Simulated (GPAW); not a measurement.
# CO in line between two K chains: transmission at several levels, part 2 of 2

Aim: T(E), conductance and thermopower of CO in line between two K chains, and what cheaper settings cost in accuracy.

GPAW 26.7.0; GPAW LCAO, PAW setups; Landauer transmission from Green's functions with principal layers (ASE), zero bias.

So far, transmission at the Fermi level (one spin): step 2 (double-zeta polarised basis, PBE, GPAW) 3.6e-6; step 3 (basis szp(dzp), PBE, GPAW) 0.00615; step 4 (basis sz(dzp), PBE, GPAW) 0.0101; step 5 (LDA) 4.1e-4.

## Step 9: Functional RPBE, basis sz(dzp), density threshold 0.001: xc = "RPBE", basis = "sz(dzp)" and conv = 0.001

The functional moves levels against the Fermi level. A smaller basis is cheaper in every inversion. The Hamiltonian is taken from the last density. The density threshold is one of the tests that end the cycle; the energy must settle too, so a loose value may not be the test that decides.

Contents of run.py:

```python
import json
import numpy as np
from ase import Atoms
from ase.transport.calculators import TransportCalculator
from gpaw import GPAW, FermiDirac
from gpaw.lcao.tools import get_lcao_hamiltonian
from scipy.linalg import eigh

# The junction with lead layers at both ends, along the third cell vector
device = Atoms(
    ['K', 'K', 'K', 'K', 'K', 'C', 'O', 'K', 'K', 'K', 'K', 'K'],
    positions=[
        [4.50000, 4.50000, 2.05000],
        [4.50000, 4.50000, 6.15000],
        [4.50000, 4.50000, 10.25000],
        [4.50000, 4.50000, 14.35000],
        [4.50000, 4.50000, 18.45000],
        [4.50000, 4.50000, 20.98430],
        [4.50000, 4.50000, 22.14430],
        [4.50000, 4.50000, 24.56850],
        [4.50000, 4.50000, 28.66850],
        [4.50000, 4.50000, 32.76850],
        [4.50000, 4.50000, 36.86850],
        [4.50000, 4.50000, 40.96850]],
    cell=[[9.0, 0.0, 0.0], [0.0, 9.0, 0.0], [0.0, 0.0, 43.0185]],
    pbc=True)

# One principal layer of the lead: the first 3 atoms of the device
lead = Atoms(
    ['K', 'K', 'K'],
    positions=[
        [4.50000, 4.50000, 2.05000],
        [4.50000, 4.50000, 6.15000],
        [4.50000, 4.50000, 10.25000]],
    cell=[[9.0, 0.0, 0.0], [0.0, 9.0, 0.0], [0.0, 0.0, 12.3]],
    pbc=True)

settings = dict(mode='lcao', basis='sz(dzp)', xc='RPBE', h=0.18,
                occupations=FermiDirac(0.1), maxiter=250,
                mixer=dict(beta=0.1, nmaxold=8, weight=100.0),
                convergence=dict(density=0.001))
energies = np.arange(-2, 2 + 1e-9, 0.05)
eta = 0.0001
n1, n2 = 1, 1
# k and -k transmit alike, so half of the mesh across the current serves
mesh = [(i, j) for i in range(n1) for j in range(n2) if (i, j) <= (-i % n1, -j % n2)]
weights = np.array([1 if (i, j) == (-i % n1, -j % n2) else 2 for i, j in mesh]) / (n1 * n2)

# [... helper functions left out ...]
fermi_lead = ground_state(lead, (1, 1, 9), 'lead.txt')
fermi_device = ground_state(device, (1, 1, 2), 'device.txt')
# [... loop over the mesh left out, but for ...]
        # Shift the lead onto the potential of the device's first layer
        shift = ((H[:, 0, 0] - H0[:, 0, 0]) / S0[0, 0]).real.mean()
# [...]
kT = 8.617333e-5 * 300
bias = [0.1, 0.2, 0.5, 1.0, 1.5, 2.0]
# [... integrals and printing left out ...]
```

Run with:

```console
$ OMP_NUM_THREADS=1 OPENBLAS_NUM_THREADS=1 python run.py
```

Run time: 63 s. Hardware: 1 thread of Arm Neoverse V2, shared host; peak memory 1.9 GiB.

Numbers from this step:

| Item | Value |
| --- | --- |
| conductance | 0.009643 G₀ |
| thermopower | 16.02 μV/K |
| largest coupling past the next principal layer | 3.36e-7 eV |
| largest misfit of the first principal layer | 0.05596 eV |
| shift that aligns the lead | 8.55e-4 eV |
| basis functions of the junction | 88 |
| basis functions of a principal layer | 24 |
| transmission at the Fermi level (one spin) | 0.009660 |

One spin. Transmission, zone mean against energy, zero at the Fermi level:

```
energy (eV)  transmission, zone mean
     -2.000                        0
     -1.800                        0
     -1.600                        0
     -1.400                        0
     -1.200                        0
     -1.000                        0
     -0.800                        0
     -0.600                  0.00510
     -0.400                   0.0154
     -0.200                   0.0133
      0.000                  0.00966
      0.200                  0.00576
      0.400                  0.00349
      0.600                  0.00214
      0.800                  0.00104
      1.000                   2.0e-4
      1.200                   5.5e-5
      1.400                   7.4e-4
      1.600                    0.366
      1.800                    0.517
      2.000                    0.556
```

Not self-consistent under bias; the bias window is split evenly. Current through one cell, from the zero-bias transmission against bias:

```
bias (V)  current through one cell, from the zero-bias transmission (μA)
   0.100                                                          0.0747
   0.200                                                           0.149
   0.500                                                           0.371
   1.000                                                           0.734
   1.500                                                           0.872
   2.000                                                           0.886
```

Table of transmission of the three most open eigenchannels by energy, zero at the Fermi level:

```
energy (eV)  channel 1  channel 2  channel 3
      -2.00          0          0          0
      -1.90          0          0          0
      -1.80          0          0          0
      -1.70          0          0          0
      -1.55          0          0          0
      -1.45          0          0          0
      -1.35          0          0          0
      -1.25          0          0          0
      -1.15          0          0          0
      -1.05          0          0          0
      -0.90          0          0          0
      -0.80          0          0          0
      -0.70          0          0          0
      -0.60    0.00510          0          0
      -0.50     0.0160          0          0
      -0.40     0.0154          0          0
      -0.25     0.0139          0          0
      -0.15     0.0126          0          0
      -0.05     0.0107          0          0
       0.00    0.00966          0          0
       0.05    0.00857          0          0
       0.15    0.00659          0          0
       0.25    0.00505          0          0
       0.40    0.00349          0          0
       0.50    0.00275          0          0
       0.60    0.00214          0          0
       0.70    0.00157          0          0
       0.80    0.00104          0          0
       0.90     5.6e-4          0          0
       1.05     8.2e-5          0          0
       1.15     3.2e-6          0          0
       1.25     1.7e-4          0          0
       1.35     5.4e-4          0          0
       1.45     8.3e-4          0          0
       1.55      0.191      0.191     3.0e-9
       1.70      0.210      0.210    5.7e-10
       1.80      0.258      0.258     8.8e-9
       1.90      0.275      0.275     5.2e-8
       2.00      0.278      0.278     3.5e-6
```

The conductance, 0.00964 G₀, lies a factor of 374 above that of the dzp run.

## Step 10: Summary of results

```json
{"conductance": "2.6e-5 G₀", "transmission at the Fermi level, mean of the spins": "3.6e-6"}
```

In the dzp basis the junction conducts 2.6e-5 G₀ at 300 K, with T = 3.6e-6 a spin at the Fermi level; no smaller basis tried comes within 10 % of that conductance. The conductance differs from T at the Fermi level because it averages T(E) over the thermal window, about 0.09 eV wide, in which T changes. The junction is in the tunnelling regime at the Fermi level. Measured against the first run (dzp), the nearest curve is that of szp (r.m.s. 0.033) and the farthest that of sz (0.048). Over the compared runs wall time goes from 74 s (sz) to 227 s (dzp), on a shared host. The geometry was built from estimated bond lengths and not relaxed, so the numbers describe this model structure. Energies count from the junction cell's Fermi level; in the run with T = 3.6e-6 there, the aligned lead's own level lies at -0.0069 eV, where T interpolates to 4.1e-6; the finite cell leaves the answer open by at least that much. An evenly spaced straight chain is an idealisation: free chains tend to dimerise, zigzag or, where a band edge lies near the Fermi level, turn magnetic. The currents use the zero-bias T(E) throughout, which holds only while the bias is small against the distance to the nearest feature. Within about eight thermal energies of the Fermi level ln T(E) bends sharply from one computed energy to the next, or the lead's channel count changes, so the thermal averages, above all the thermopower, rest on an interpolation that may be rough.

[Logs are printed without paths, hosts, clocks, repeated set-up lines and the standing remarks that a program may print on its own settings, such as how far it seeks lower states.]

[Hosts, paths, dates, database ids (printed as entryN), source tags and the programs' standing remarks are cut or masked in the printed files.]
